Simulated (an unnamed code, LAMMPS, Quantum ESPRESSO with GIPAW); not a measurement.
# NMR parameters of a model of phosphate glass, P4K10O15, part 3 of 3

LAMMPS, the unnamed code and Quantum ESPRESSO with GIPAW; PBE.

So far. Step 3 (Field gradients): The largest coupling is 9.1 MHz, on O29 (bridging P-O-P).

## (6) NMR parameters atom by atom

To read the numbers as a spectroscopist would, each atom is sorted by its first and second neighbours.

Shifts follow from reference lines fitted to measured solids with this functional and these files. 31P: δ = (280.7 − σ) / 1.331, zero at 85 % H3PO4, fitted to 6 measured sites in AlPO4, BPO4, CaHPO4·2H2O, GaPO4, Li3PO4 and NH4H2PO4, with a scatter of 1.1 ppm (standard error over the points kept). Those crystals were relaxed in atoms and cell by the unnamed code on the PAW set used for this model (soft_2). The σ that goes into the line is σ_iso plus the shape term of a spherical sample, 8.4 ppm here.

The shape term of the log (8.42 ppm) is taken off the shieldings. Neighbours count within bond cut-offs, each next neighbour once, also across a shared edge; Qn counts bridges to any network cation, and angles are those at anions between two network cations; modifiers count anions within a fixed reach (Li 2.6, Na and Ca 3.0, Sr 3.2, Ba 3.4, K 3.45 Å to O), and bonds to H stay out of an anion's mean; (×n) marks like atoms. Qn is a tetrahedron with n bridging anions; a number in brackets is a coordination number. C_Q is for 17O and 39K.

```
atom      surroundings   further  mean bond (Å)  bridge angle (°)  σ_iso (ppm)  span (ppm)  δ_iso (ppm)  C_Q (MHz)   η_Q
  P1                Q1  next 1 P          1.571               154        273.7       174.7         -1.0          -     -
  P2                Q1  next 1 P          1.562               154        277.6       161.6         -3.9          -     -
  P3                Q0         -          1.562                 -        266.5        25.9          4.4          -     -
  P4                Q0         -          1.563                 -        262.1        23.3          7.7          -     -
  K5              K[8]         -          2.879                 -       1163.4        61.1            -      -5.55  0.72
  K6              K[6]         -          2.816                 -       1155.9        88.8            -       6.08  0.57
  K7              K[6]         -          2.752                 -       1158.0        58.4            -       5.50  0.62
  K8              K[6]         -          2.594                 -       1110.1        54.3            -      -6.43  0.71
  K9              K[8]         -          2.853                 -       1143.1        49.9            -      -3.40  0.43
 K10              K[6]         -          2.754                 -       1121.8       100.8            -       5.36  0.33
 K11              K[7]         -          2.929                 -       1192.7        30.3            -       2.80  0.06
 K12              K[6]         -          2.852                 -       1196.9        57.0            -      -2.96  0.79
 K13              K[8]         -          2.956                 -       1182.1        51.4            -      -2.18  0.95
 K14              K[5]         -          2.736                 -       1176.0        58.9            -       5.14  0.99
 O15  non-bridging P-O  near 4 K          1.570                 -         97.5           -            -      -5.59  0.12
 O16  non-bridging P-O  near 5 K          1.573                 -         96.9           -            -      -5.24  0.03
 O17  non-bridging P-O  near 6 K          1.550                 -        119.3           -            -      -5.27  0.22
 O18  non-bridging P-O  near 3 K          1.522                 -        116.1           -            -      -5.38  0.19
 O19  non-bridging P-O  near 4 K          1.530                 -        113.0           -            -      -5.17  0.29
 O20  non-bridging P-O  near 5 K          1.551                 -         99.8           -            -      -5.06  0.10
 O21  non-bridging P-O  near 4 K          1.572                 -        106.9           -            -      -5.51  0.10
 O22  non-bridging P-O  near 5 K          1.550                 -        112.1           -            -      -5.05  0.26
 O23  non-bridging P-O  near 4 K          1.557                 -        101.5           -            -      -5.20  0.07
 O24  non-bridging P-O  near 4 K          1.526                 -        109.4           -            -      -5.00  0.15
 O25  non-bridging P-O  near 4 K          1.519                 -        116.8           -            -      -4.89  0.21
 O26  non-bridging P-O  near 5 K          1.571                 -        113.0           -            -      -5.38  0.14
 O27  non-bridging P-O  near 4 K          1.535                 -        119.3           -            -      -5.32  0.24
 O28  non-bridging P-O  near 5 K          1.555                 -        109.4           -            -      -5.01  0.23
 O29    bridging P-O-P  near 4 K          1.677               154        111.9           -            -      -9.10  0.09
```

Gathered by surroundings (P_Q = |C_Q| (1 + η²/3)^½):

```
nucleus      surroundings  atoms  scale  mean (ppm)       range (ppm)  mean P_Q (MHz)
    31P                Q0      2  δ_iso         6.0        4.4 to 7.7               -
    31P                Q1      2  δ_iso        -2.5      -3.9 to -1.0               -
    17O  non-bridging P-O     14  σ_iso       109.3     96.9 to 119.3            5.25
    17O    bridging P-O-P      1  σ_iso       111.9                 -            9.11
    39K              K[6]      5  σ_iso      1148.6  1110.1 to 1196.9            5.58
    39K              K[8]      3  σ_iso      1162.9  1143.1 to 1182.1            4.00
    39K              K[5]      1  σ_iso      1176.0                 -            5.92
    39K              K[7]      1  σ_iso      1192.7                 -            2.80
```

Simulated spectrum: 31P MAS at 15 kHz, 9.4 T (162.2 MHz), lines broadened by 2 ppm; rigid lattice, with dipolar and J couplings left out.

δ (ppm), intensity and a bar:
```
    107.0       0.00 
    100.5       0.00 
     94.5       0.00 
     87.9       0.03 #
     81.9       0.00 
     75.4       0.00 
     69.3       0.00 
     62.8       0.00 
     56.8       0.00 
     50.3       0.00 
     44.2       0.00 
     37.7       0.00 
     31.7       0.00 
     25.7       0.00 
     19.1       0.00 
     13.1       0.01 
      7.6       1.00 ##############################
      6.6       0.52 ################
      4.6       0.97 #############################
      0.5       0.23 #######
     -1.0       0.93 ############################
     -4.0       0.94 ############################
     -6.0       0.09 ###
    -12.0       0.00 
    -18.5       0.00 
    -24.6       0.00 
    -31.1       0.00 
    -37.1       0.00 
    -43.2       0.00 
    -49.7       0.00 
    -55.7       0.00 
    -62.2       0.00 
    -68.3       0.00 
    -74.8       0.00 
    -80.8       0.00 
    -87.3       0.00 
    -93.4       0.05 ##
    -99.9       0.00 
   -105.9       0.00 
   -112.0       0.00
```

Well-separated maxima, weaker and overlapping ones left out (ppm: height): 7.6: 1.00, 4.6: 0.97, -1.0: 0.93, -4.0: 0.94, -93.4: 0.05. Spinning sidebands lie 92 ppm apart.

## (7) Summary of results

| Property | Result |
| --- | --- |
| non-bridging anions per network cation | 3.50 |
| 31P in Q0 | 2 atoms, mean δ_iso 6.0 ppm |
| 31P in Q1 | 2 atoms, mean δ_iso -2.5 ppm |
| 17O, non-bridging P-O | 14 atoms, mean σ_iso 109.3 ppm, mean P_Q 5.25 MHz |
| 17O, bridging P-O-P | 1 atom, mean σ_iso 111.9 ppm, mean P_Q 9.11 MHz |
| 39K, K with 6 neighbours | 5 atoms, mean σ_iso 1148.6 ppm, mean P_Q 5.58 MHz |
| 39K, K with 8 neighbours | 3 atoms, mean σ_iso 1162.9 ppm, mean P_Q 4.00 MHz |
| 39K, K with 5 neighbours | 1 atom, mean σ_iso 1176.0 ppm, mean P_Q 5.92 MHz |
| 39K, K with 7 neighbours | 1 atom, mean σ_iso 1192.7 ppm, mean P_Q 2.80 MHz |

What this shows: The 29 atoms fall into 8 classes of surroundings; 31P covers δ_iso -3.9 to 7.7 ppm over Q0 and Q1. The mean 31P shift falls with the number of bridging anions, by 8 ppm per bridge from Q0 to Q1, the order on which Qn assignments rest, though with so few atoms angles weigh in as well. Non-bridging oxygens have smaller couplings than bridging ones (mean P_Q 5.2 against 9.1 MHz), as their bonds to the modifiers are more ionic. The 39K shift (read from the shieldings) falls as the mean bond lengthens (correlation -0.72 over 10 atoms). Over the 5 sites of class K[6], σ_iso rises with the mean bond length, by 2.9 ppm for each 0.01 Å (correlation +0.84; few points, so a rough guide). The shares of structural units belong to this one small cell, cooled at 100 K/ps, and are not those of a real glass; strain and the lack of motion tend to raise C_Q of tetrahedral and modifier sites. With so few bridging anions this composition lies at or beyond the edge of glass formation, so the cell is a disordered model more than a glass that can be cast. The cell's shape was held, which leaves principal stresses that differ by up to 3.5 GPa. In tests on four oxide crystals this set-up gave field gradients 4 to 9 % above those of a second PAW code at oxygen, and 6 % below at Al in corundum. The cell is left under a pressure of 3.4 GPa by the relaxation at fixed volume, which shifts bonds, angles and the values that follow them. The response used a single k-point, (¼, ¼, ¼). In tests on three oxide cells of about 25 atoms that left errors of 1 to 3.5 ppm on Si and Al, under 1 ppm on B, Li and H and 5 to 12 ppm on O (r.m.s., against a shifted 2×2×2 mesh); other nuclei were not tested. Spans missed by up to 10 ppm on Si and Al and by tens of ppm on O, so none are given for anions.

Measured cost of this study's runs, whether or not they are used above (K10P4O15, 29 atoms), on shared hosts:

| program | run | level | k-mesh | cutoff | hardware | wall time |
| --- | --- | --- | --- | --- | --- | --- |
| unnamed code | relaxation of atoms | PBE | 1×1×1 | 420 eV | 4 threads of AMD EPYC 7R43 (Zen 3) | 52 s |
| unnamed code | SCF and fields at the nuclei | PBE | 2×2×2 | 420 eV | 2 threads of Intel Xeon at 2.30GHz | 18 s |

Each time is that of one step. Some steps read the files of earlier runs, which need not all be listed here.

[Banner, clock, file and message-heading lines were taken out of the pw.x and gipaw.x logs.]

[Logs are printed without paths, hosts, clocks, repeated set-up lines and the standing remarks that a program may print on its own settings, such as how far it seeks lower states.]

[Hosts, paths, dates, database ids (printed as entryN), source tags and the programs' standing remarks are cut or masked in the printed files.]

[Where a shifted k mesh is named, it is that of the shielding runs; field gradients and relaxations by the unnamed code can have run on the unshifted mesh.]

[This study's Quantum ESPRESSO runs used a patched development version (8.0dev).]
